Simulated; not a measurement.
# Twisted 1T-MgBr2 bilayer, 21.79° (42 atoms): cost and accuracy of settings, part 2 of 3

Aim: see how far forces, energy and gap of twisted 1T-MgBr2 bilayer, 21.79° (42 atoms) move when the settings change, and what each change costs. A setting counts as converged where the r.m.s. difference of forces stays under 1 % of the r.m.s. force.

Kohn-Sham DFT, PBE+D3(BJ), PAW (set soft_2), plane waves.

The cell: 14 Mg and 28 Br. The Brillouin zone is sampled at Γ only, in a cell whose shortest periodic width is 9 Å.

So far. Step 3 (Isolated slab (cell lengthened by the program)): Forces differ from the reference by 1.3 meV/Å r.m.s., 1.1 % of their size; the energy by +0.72 meV/atom. Step 4 (Cutoff 200 eV): Forces differ from the reference by 5.6 meV/Å r.m.s., 5.1 % of their size, far over a tolerance of 1 %; the energy by +1177 meV/atom and the gap by +0.17 eV. The setting is coarser than the default on purpose.

**5. Functional PBE0+D3(BJ)**

PBE0 mixes in a quarter of exact exchange at all ranges. Besides, the parameters of the dispersion term change with the functional.

This step: Kohn-Sham DFT, PBE0+D3(BJ), PAW (set soft_2), plane waves.

File input.yaml:

```yaml
crystal:
  lattice:
    - [10.1068, 0.0, 0.0]
    - [-5.0534, 8.75275, 0.0]
    - [0.0, 0.0, 21.12]
  atoms:
    [... the 42 atom lines of step 2 ...]
kpoints:
  mp_grid: { grid: [1, 1, 1] }
hamiltonian:
  xc: pbe0
  dispersion: d3bj
scf:
  occupations: { method: fixed }
output:
  forces: true
  populations: true
  dos:
    method: { smearing: { sigma: 0.1 } }
    de: 0.1
    projected:
      site_lists:
        Br: [Br]
        Mg: [Mg]
        layer_1: [0, 1, 2, 3, 4, 5, 6, 7, 8, 9, 10, 11, 12, 13, 14, 15, 16, 17, 18, 19, 20]
        layer_2: [21, 22, 23, 24, 25, 26, 27, 28, 29, 30, 31, 32, 33, 34, 35, 36, 37, 38, 39, 40, 41]
  eigenvalues: true
```

On the command line:

```bash
$ dft run input.yaml --threads 4 --pin off --max-ram 8192MiB --backend cpu --events-out ev --progress --plain --runs-dir out
```

Numbers of over 12 decimals in the logs are rounded to 6 here.

Output:

```text
[...]
davidson cushion auto → on  (no smearing: the cushion is to keep the highest requested band from converging to the state above it; pin scf.eigensolver.cushion to override)
Crystal: 42 atoms, lattice volume = 1868.324 Å³
Basis set: ecut = 420 eV, 36491 PW (Γ), exchange–correlation on 144×144×288 points (8 copies of the dense FFT grid, shifted against one another)
Bands: 210, of which v1, the nominal top of the filled ones, is band 168 counted from 1 (167 counted from 0)
Symmetry: 1 space group operations
[...]
k-points: 1
[...]
SCF iter   1: F=—  HF=-104934.508377 eV  |F-HF|=—  |Δ(HF+E_count)|=         —  Δρ=1.30e-3  dr2=4.19e-2  ethr=1.77e-3  ⟨swp⟩=14.0  Hψ=1087  notcnv=0
[...]
SCF iter   3: F=-104934.500807 eV  HF=-104934.500842 eV  |F-HF|=3.56e-5  |Δ(HF+E_count)|=   4.39e-4  Δρ=1.32e-4  dr2=4.89e-4  ethr=5.61e-7  ⟨swp⟩=6.0  Hψ=648  notcnv=0
SCF 1 stopped early in 3 iterations: F = -104934.500807 eV  dr2 = 4.89e-4
[...]
Exchange kernel: α = 0.2500, full range, Wigner–Seitz truncation, v(0) = 4864.4304 eV·Å³, q-mesh 1×1×1, nearest image of the exchange supercell L = 10.11 Å, pair-density grid 40×40×90, without the augmentation charges, whose exchange is taken in its separable form (sized by the pseudopotential files, 60×60×144 at the most)
Frozen-core exchange: fock
SCF iter   1: F=—  HF=-104994.603531 eV  |F-HF|=—  |Δ(HF+E_count)|=         —  Δρ=2.84e-3  dr2=1.02e-1  ethr=1.45e-6  ⟨swp⟩=13.0  Hψ=1187  notcnv=0
[...]
SCF iter   5: F=—  HF=-104994.633120 eV  |F-HF|=—  |Δ(HF+E_count)|=   1.21e-3  Δρ=5.91e-5  dr2=1.42e-4  ethr=2.84e-8  ⟨swp⟩=6.0  Hψ=751  notcnv=0
SCF iter   6: F=-104994.633089 eV  HF=-104994.633088 eV  |F-HF|=1.78e-6  |Δ(HF+E_count)|=   3.28e-5  Δρ=1.07e-5  dr2=7.93e-6  ethr=2.84e-8  ⟨swp⟩=4.0  Hψ=605  notcnv=0
SCF 2 stopped early in 6 iterations: F = -104994.633089 eV  dr2 = 7.93e-6
  Residual-converged pass: ⟨swp⟩=4.0  Hψ=698  notcnv=0  max |occ|·‖R‖ = 6.4e-6 eV (tolerance 6.7e-6 eV)  dr2=7.89e-6  dr2_onsite=1.43e-7  max |Δocc| = 0.0e0
hybrid outer 1: dexx = +8.893e-2 eV, tail = 3.54e-4 eV
[...]
Frozen-core exchange: fock
SCF iter   1: F=—  HF=-104994.635565 eV  |F-HF|=—  |Δ(HF+E_count)|=         —  Δρ=2.09e-5  dr2=1.29e-5  ethr=5.26e-7  ⟨swp⟩=5.0  Hψ=488  notcnv=0
[...]
SCF iter   5: F=-104994.635566 eV  HF=-104994.635566 eV  |F-HF|=1.74e-8  |Δ(HF+E_count)|=   8.64e-8  Δρ=5.45e-7  dr2=2.08e-8  ethr=1.26e-11 (applied; sched 5.56e-12)  ⟨swp⟩=9.0  Hψ=697  notcnv=0
SCF 3 converged in 5 iterations: F = -104994.635566 eV  dr2 = 2.08e-8
[...]
hybrid outer 2: dexx = +3.000e-6 eV, tail = 1.62e-7 eV, Δε = 3.57e-3 eV (about 1.23e-4 eV left of the loop's levels), ΔF = 3.86e-3 eV/Å (tail 6.99e-4)
hybrid SCF converged: 2 outer / 11 inner (+3 warm-up), last move |dexx| = 3.00e-6 eV, tail = 1.62e-7 eV
Stability not checked: this state was not tested for a lower state beside it, because the functional holds exact exchange (a hybrid, or Hartree-Fock), whose exchange loop this test does not read (fock_operator; see scf.lower_state_search)
Free energy (F): -104994.635567 eV
Frozen-core exchange: fock
[...]
Internal energy: -104994.635567 eV  (E = F + TS)
E sigma→0 (E₀):  -104994.635567 eV
Fermi energy:    -2.530139 eV
[...]
Σ components = -104994.635567   (vs F -104994.635567, Δ=0.00e0)
--- Forces (eV/Å), atoms counted from 1 ---
  atom   1  Mg     0.09645568     0.09585668     0.02336522
  atom   2  Br     0.13818409    -0.17710828    -0.51070852
  atom   3  Br    -0.05221909    -0.05228347     0.02929111
  atom   4  Mg    -0.02812312    -0.05797494     0.01457266
[...]
atom  42  Br     0.17635943     0.07853227     0.36307056
  max |Σ_I F_I| component: 1.90e-5 eV/Å
--- Band table (eV) ---
[...]
--- Löwdin populations: 42 sites ---
  site symbol       q [e]
     0     Mg      8.5654
     1     Br      7.6266
     2     Br      7.6280
[...]
41     Br      7.6257
  spilling = 0.007519 (of n_electrons = 336.000000)
```

It took 34 s on 4 threads of AMD EPYC 9R45, shared host; peak memory 2.9 GiB; 2.1 min of CPU time.

Forces differ from the reference by 67 meV/Å r.m.s., 61 % of their size; the gap by +2.0 eV.

**6. Functional revPBE+D3(BJ)**

This functional strengthens the gradient correction of exchange, which tends to weaken binding against PBE. Besides, the parameters of the dispersion term change with the functional.

This step: Kohn-Sham DFT, revPBE+D3(BJ), PAW (set soft_2), plane waves.

input.yaml, as its differences from that of step 5:

```diff
@@ -10,3 +10,3 @@
 hamiltonian:
-  xc: pbe0
+  xc: revpbe
   dispersion: d3bj
@@ -18,3 +18,3 @@
   dos:
-    method: { smearing: { sigma: 0.1 } }
+    method: { smearing: { sigma: 0.08 } }
     de: 0.1
```

Output:

```text
[...]
Crystal: 42 atoms, lattice volume = 1868.324 Å³
Basis set: ecut = 420 eV, 36491 PW (Γ), exchange–correlation on 144×144×288 points (8 copies of the dense FFT grid, shifted against one another)
Bands: 210, of which v1, the nominal top of the filled ones, is band 168 counted from 1 (167 counted from 0)
Symmetry: 1 space group operations
[...]
k-points: 1
[...]
SCF iter   1: F=—  HF=-105097.324168 eV  |F-HF|=—  |Δ(HF+E_count)|=         —  Δρ=1.41e-3  dr2=2.81e-2  ethr=1.77e-3  ⟨swp⟩=6.0  Hψ=860  notcnv=0  defer=39
[...]
SCF iter   6: F=—  HF=-105097.316715 eV  |F-HF|=—  |Δ(HF+E_count)|=   5.06e-6  Δρ=2.90e-6  dr2=4.70e-7  ethr=5.88e-10  ⟨swp⟩=2.0  Hψ=289  notcnv=0  defer=40
SCF iter   7: F=-105097.316715 eV  HF=-105097.316715 eV  |F-HF|=2.42e-9  |Δ(HF+E_count)|=   1.78e-7  Δρ=8.83e-7  dr2=3.08e-8  ethr=2.98e-11  ⟨swp⟩=24.0  Hψ=1731  notcnv=0
SCF 1 converged in 7 iterations: F = -105097.316715 eV  dr2 = 3.08e-8
[...]
SCF converged after 7 iterations
Free energy (F): -105097.316715 eV
[...]
Internal energy: -105097.316715 eV  (E = F + TS)
E sigma→0 (E₀):  -105097.316715 eV
Fermi energy:    -1.246456 eV
[...]
Σ components = -105097.316715   (vs F -105097.316715, Δ=0.00e0)
--- Forces (eV/Å), atoms counted from 1 ---
  atom   1  Mg     0.10044068     0.09284945     0.04073272
  atom   2  Br     0.14179034    -0.18648513    -0.33289258
  atom   3  Br    -0.05629094    -0.04957437    -0.15902520
  atom   4  Mg    -0.03238864    -0.05821283     0.02805318
[...]
atom  42  Br     0.18605189     0.08229493     0.18524673
  max |Σ_I F_I| component: 1.33e-6 eV/Å
--- Band table (eV) ---
[...]
--- Löwdin populations: 42 sites ---
  site symbol       q [e]
     0     Mg      8.5807
     1     Br      7.6171
     2     Br      7.6198
[...]
41     Br      7.6163
  spilling = 0.007603 (of n_electrons = 336.000000)
```

The job ended after 4 s (4 threads; peak memory 1.6 GiB; 14 s of CPU time).

Forces differ from the reference by 22 meV/Å r.m.s., 20 % of their size; the gap by +0.17 eV.

**7. Dispersion off**

The dispersion term is taken out, to show its share in the forces. Such a term doesn't depend on the density, so the levels stay.

This step: Kohn-Sham DFT, PBE, PAW (set soft_2), plane waves.

input.yaml, as its differences from that of step 6:

```diff
@@ -10,4 +10,3 @@
 hamiltonian:
-  xc: revpbe
-  dispersion: d3bj
+  xc: pbe
 scf:
@@ -16,5 +15,5 @@
   forces: true
-  populations: true
+  populations: intrinsic
   dos:
-    method: { smearing: { sigma: 0.08 } }
+    method: { smearing: { sigma: 0.1 } }
     de: 0.1
```

Output:

```text
[...]
Crystal: 42 atoms, lattice volume = 1868.324 Å³
Basis set: ecut = 420 eV, 36491 PW (Γ), exchange–correlation on 144×144×288 points (8 copies of the dense FFT grid, shifted against one another)
Bands: 210, of which v1, the nominal top of the filled ones, is band 168 counted from 1 (167 counted from 0)
Symmetry: 1 space group operations
[...]
k-points: 1
[...]
SCF iter   1: F=—  HF=-104924.373483 eV  |F-HF|=—  |Δ(HF+E_count)|=         —  Δρ=5.61e-4  dr2=5.25e-3  ethr=1.77e-3  ⟨swp⟩=5.0  Hψ=835  notcnv=0  defer=38
[...]
SCF iter   6: F=—  HF=-104924.373456 eV  |F-HF|=—  |Δ(HF+E_count)|=   9.23e-8  Δρ=2.07e-6  dr2=1.02e-7  ethr=4.87e-10  ⟨swp⟩=2.0  Hψ=279  notcnv=0  defer=40
SCF iter   7: F=-104924.373457 eV  HF=-104924.373457 eV  |F-HF|=5.03e-9  |Δ(HF+E_count)|=   1.37e-7  Δρ=4.70e-7  dr2=4.82e-9  ethr=2.98e-11  ⟨swp⟩=25.0  Hψ=1661  notcnv=0
SCF 1 converged in 7 iterations: F = -104924.373457 eV  dr2 = 4.82e-9
[...]
SCF converged after 7 iterations
Free energy (F): -104924.373457 eV
[...]
Internal energy: -104924.373457 eV  (E = F + TS)
E sigma→0 (E₀):  -104924.373457 eV
Fermi energy:    -1.321568 eV
[...]
Σ components = -104924.373457   (vs F -104924.373457, Δ=0.00e0)
--- Forces (eV/Å), atoms counted from 1 ---
  atom   1  Mg     0.09714178     0.09060769    -0.02132459
  atom   2  Br     0.12916491    -0.16987555    -0.37868883
  atom   3  Br    -0.05271275    -0.04888052    -0.19477139
  atom   4  Mg    -0.03091007    -0.05574566    -0.03366466
[...]
atom  42  Br     0.16763571     0.07291279     0.23699582
  max |Σ_I F_I| component: 8.45e-6 eV/Å
--- Band table (eV) ---
[...]
--- intrinsic populations: 42 sites ---
  site symbol       q [e]
     0     Mg      8.5924
     1     Br      7.7031
     2     Br      7.7053
[...]
41     Br      7.7010
  spilling = -0.000000 (of n_electrons = 336.000000)
```

Elapsed: 3.9 s, on 4 threads; peak memory 1.6 GiB; 14 s of CPU time.

Forces differ from the reference by 29 meV/Å r.m.s., 26 % of their size.

**8. Accuracy high**

The program's preset is set to high. The cutoff stays at 420 eV, so this doesn't test the plane-wave basis.

This step: Kohn-Sham DFT, PBE+D3(BJ), PAW (set soft_2), plane waves.

input.yaml, as its differences from that of step 7:

```diff
@@ -11,2 +11,3 @@
   xc: pbe
+  dispersion: d3bj
 scf:
@@ -15,5 +16,5 @@
   forces: true
-  populations: intrinsic
+  populations: true
   dos:
-    method: { smearing: { sigma: 0.1 } }
+    method: { smearing: { sigma: 0.08 } }
     de: 0.1
@@ -26 +27,2 @@
   eigenvalues: true
+accuracy: high
```

Output:

```text
[...]
Crystal: 42 atoms, lattice volume = 1868.324 Å³
Basis set: ecut = 420 eV, 36491 PW (Γ), exchange–correlation on 160×160×320 points (8 copies of the dense FFT grid, shifted against one another)
Bands: 210, of which v1, the nominal top of the filled ones, is band 168 counted from 1 (167 counted from 0)
Symmetry: 1 space group operations
[...]
k-points: 1
[...]
SCF iter   1: F=—  HF=-104934.106239 eV  |F-HF|=—  |Δ(HF+E_count)|=         —  Δρ=5.61e-4  dr2=5.25e-3  ethr=1.77e-3  ⟨swp⟩=5.0  Hψ=835  notcnv=0  defer=38
[...]
SCF iter   6: F=—  HF=-104934.106098 eV  |F-HF|=—  |Δ(HF+E_count)|=   6.20e-8  Δρ=2.10e-6  dr2=1.10e-7  ethr=5.05e-10  ⟨swp⟩=2.0  Hψ=281  notcnv=0  defer=40
SCF iter   7: F=-104934.106098 eV  HF=-104934.106098 eV  |F-HF|=5.43e-9  |Δ(HF+E_count)|=   1.37e-7  Δρ=4.83e-7  dr2=5.11e-9  ethr=2.98e-11  ⟨swp⟩=25.0  Hψ=1648  notcnv=0
SCF 1 converged in 7 iterations: F = -104934.106098 eV  dr2 = 5.11e-9
[...]
SCF converged after 7 iterations
Free energy (F): -104934.106098 eV
[...]
Internal energy: -104934.106098 eV  (E = F + TS)
E sigma→0 (E₀):  -104934.106098 eV
Fermi energy:    -1.321569 eV
[...]
Σ components = -104934.106098   (vs F -104934.106098, Δ=0.00e0)
--- Forces (eV/Å), atoms counted from 1 ---
  atom   1  Mg     0.09747210     0.09114014     0.01427888
  atom   2  Br     0.13220015    -0.17342206    -0.36695355
  atom   3  Br    -0.05282452    -0.04894418    -0.11696895
  atom   4  Mg    -0.03090449    -0.05607669     0.00216268
[...]
atom  42  Br     0.17147602     0.07512429     0.22446391
  max |Σ_I F_I| component: 6.82e-6 eV/Å
--- Band table (eV) ---
[...]
--- Löwdin populations: 42 sites ---
  site symbol       q [e]
     0     Mg      8.5899
     1     Br      7.6103
     2     Br      7.6131
[...]
41     Br      7.6095
  spilling = 0.007782 (of n_electrons = 336.000000)
```

It took 4.1 s on 4 threads; peak memory 1.8 GiB; 15 s of CPU time.

Forces differ from the reference by 0 meV/Å r.m.s., 4.0e-4 % of their size. The change had no effect here: energy, forces and cycles are those of the reference.

**9. Cutoff 300 eV**

The basis is cut, and this run measures the price in accuracy. It goes from 420 to 300 eV.

input.yaml, as its differences from that of step 8:

```diff
@@ -18,3 +18,3 @@
   dos:
-    method: { smearing: { sigma: 0.08 } }
+    method: { smearing: { sigma: 0.1 } }
     de: 0.1
@@ -27,2 +27,3 @@
   eigenvalues: true
-accuracy: high
+basis:
+  ecutwfc: "300 eV"
```

Output:

```text
[...]
Crystal: 42 atoms, lattice volume = 1868.324 Å³
Basis set: ecut = 300 eV, 22025 PW (Γ), exchange–correlation on 120×120×240 points (8 copies of the dense FFT grid, shifted against one another)
Bands: 210, of which v1, the nominal top of the filled ones, is band 168 counted from 1 (167 counted from 0)
Symmetry: 1 space group operations
[...]
k-points: 1
[...]
SCF iter   1: F=—  HF=-104933.227343 eV  |F-HF|=—  |Δ(HF+E_count)|=         —  Δρ=9.59e-4  dr2=8.36e-3  ethr=1.77e-3  ⟨swp⟩=6.0  Hψ=850  notcnv=0  defer=38
[...]
SCF iter   6: F=-104933.219879 eV  HF=-104933.219879 eV  |F-HF|=3.66e-8  |Δ(HF+E_count)|=   2.75e-7  Δρ=2.08e-6  dr2=8.31e-8  ethr=2.98e-11  ⟨swp⟩=25.0  Hψ=1683  notcnv=0
SCF 1 converged in 6 iterations: F = -104933.219879 eV  dr2 = 8.31e-8
[...]
SCF converged after 6 iterations
Free energy (F): -104933.219879 eV
[...]
Internal energy: -104933.219879 eV  (E = F + TS)
E sigma→0 (E₀):  -104933.219879 eV
Fermi energy:    -1.323456 eV
[...]
--- Forces (eV/Å), atoms counted from 1 ---
  atom   1  Mg     0.09733315     0.09113306     0.01430253
  atom   2  Br     0.13256304    -0.17356351    -0.36853580
  atom   3  Br    -0.05274521    -0.04897375    -0.11637188
  atom   4  Mg    -0.03086880    -0.05611261     0.00220648
  atom   5  Br    -0.06140928    -0.00978531    -0.28560243
  atom   6  Br    -0.01259845     0.08000498    -0.03434713
  atom   7  Mg     0.09742805     0.05191826     0.08724671
  atom   8  Br     0.09907663    -0.00622626    -0.12515213
  atom   9  Br    -0.01178524    -0.00454929    -0.08311367
  atom  10  Mg    -0.04750894     0.00584604    -0.03191843
  atom  11  Br    -0.07865174     0.24891689    -0.49028260
  atom  12  Br     0.05534913     0.06583687    -0.09214418
  atom  13  Mg    -0.02874713    -0.14304715     0.02986802
  atom  14  Br    -0.00824547    -0.09658713     0.12227932
[...]
atom  41  Br    -0.01274185     0.00401394     0.00899769
  atom  42  Br     0.17178942     0.07529792     0.22579434
  max |Σ_I F_I| component: 2.00e-5 eV/Å
--- Band table (eV) ---
[...]
--- Löwdin populations: 42 sites ---
  site symbol       q [e]
     0     Mg      8.5895
     1     Br      7.6106
     2     Br      7.6133
[...]
41     Br      7.6097
  spilling = 0.007780 (of n_electrons = 336.000000)
```

Run time: 2.4 s. Hardware: 4 threads; peak memory 1.1 GiB; 8.4 s of CPU time.

Forces differ from the reference by 0.44 meV/Å r.m.s., 0.40 % of their size, within a tolerance of 1 %; the energy by +21 meV/atom and the gap by +0.0095 eV. The setting is coarser than the default on purpose.

**10. Own harder PAW set (680 eV)**

Another set of potentials is tried, to see how much of the result hangs on them. The valence count goes from 336 to 616 electrons, so the frozen core changes too. Besides, the cutoff goes from 420 to 680 eV.

This step: Kohn-Sham DFT, PBE+D3(BJ), PAW (dft set), plane waves.

input.yaml, as its differences from that of step 9:

```diff
@@ -12,2 +12,3 @@
   dispersion: d3bj
+  pseudopotentials: { kind: paw, source: dft }
 scf:
@@ -27,3 +28 @@
   eigenvalues: true
-basis:
-  ecutwfc: "300 eV"
```

Output:

```text
[...]
Crystal: 42 atoms, lattice volume = 1868.324 Å³
Basis set: ecut = 680 eV, 75365 PW (Γ), exchange–correlation on 180×180×360 points (8 copies of the dense FFT grid, shifted against one another)
Bands: 370, of which v1, the nominal top of the filled ones, is band 308 counted from 1 (307 counted from 0)
Symmetry: 1 space group operations
[...]
k-points: 1
[...]
SCF iter   1: F=—  HF=-198843.921856 eV  |F-HF|=—  |Δ(HF+E_count)|=         —  Δρ=1.88e-2  dr2=1.05e1  ethr=1.72e-3  ⟨swp⟩=1.0  Hψ=1596  notcnv=0  defer=59
[...]
SCF iter   8: F=—  HF=-198840.841813 eV  |F-HF|=—  |Δ(HF+E_count)|=   1.29e-6  Δρ=2.95e-6  dr2=2.53e-7  ethr=2.23e-9  ⟨swp⟩=2.0  Hψ=396  notcnv=0  defer=60
SCF iter   9: F=-198840.841814 eV  HF=-198840.841814 eV  |F-HF|=4.02e-9  |Δ(HF+E_count)|=   2.55e-7  Δρ=7.94e-7  dr2=1.24e-8  ethr=1.62e-11  ⟨swp⟩=25.0  Hψ=2621  notcnv=0
SCF 1 converged in 9 iterations: F = -198840.841814 eV  dr2 = 1.24e-8
[...]
SCF converged after 9 iterations
Free energy (F): -198840.841814 eV
[...]
Internal energy: -198840.841814 eV  (E = F + TS)
E sigma→0 (E₀):  -198840.841814 eV
Fermi energy:    -0.270927 eV
[...]
Σ components = -198840.841814   (vs F -198840.841814, Δ=0.00e0)
--- Forces (eV/Å), atoms counted from 1 ---
  atom   1  Mg     0.09769020     0.09131951     0.01447091
  atom   2  Br     0.13221300    -0.17348270    -0.36785527
  atom   3  Br    -0.05296466    -0.04891159    -0.11591827
  atom   4  Mg    -0.03109866    -0.05626371     0.00228933
[...]
atom  42  Br     0.17148483     0.07514101     0.22534752
  max |Σ_I F_I| component: 4.18e-6 eV/Å
--- Band table (eV) ---
[...]
--- Löwdin populations: 42 sites ---
  site symbol       q [e]
     0     Mg      8.5301
     1     Br     17.6322
     2     Br     17.6354
[...]
41     Br     17.6315
  spilling = 0.004596 (of n_electrons = 616.000000)
```

Wall time 15 s (4 threads); peak memory 4.2 GiB.

Keys that differ from the reference: hamiltonian.pseudopotentials.kind = "paw" and hamiltonian.pseudopotentials.source = "dft".

Forces differ from the reference by 0.49 meV/Å r.m.s., 0.44 % of their size.

[end of part 2 of 3]

[Logs are printed without paths, hosts, clocks, repeated set-up lines and the standing remarks that a program may print on its own settings, such as how far it seeks lower states.]

[Hosts, paths, dates, database ids (printed as entryN), source tags and the programs' standing remarks are cut or masked in the printed files.]
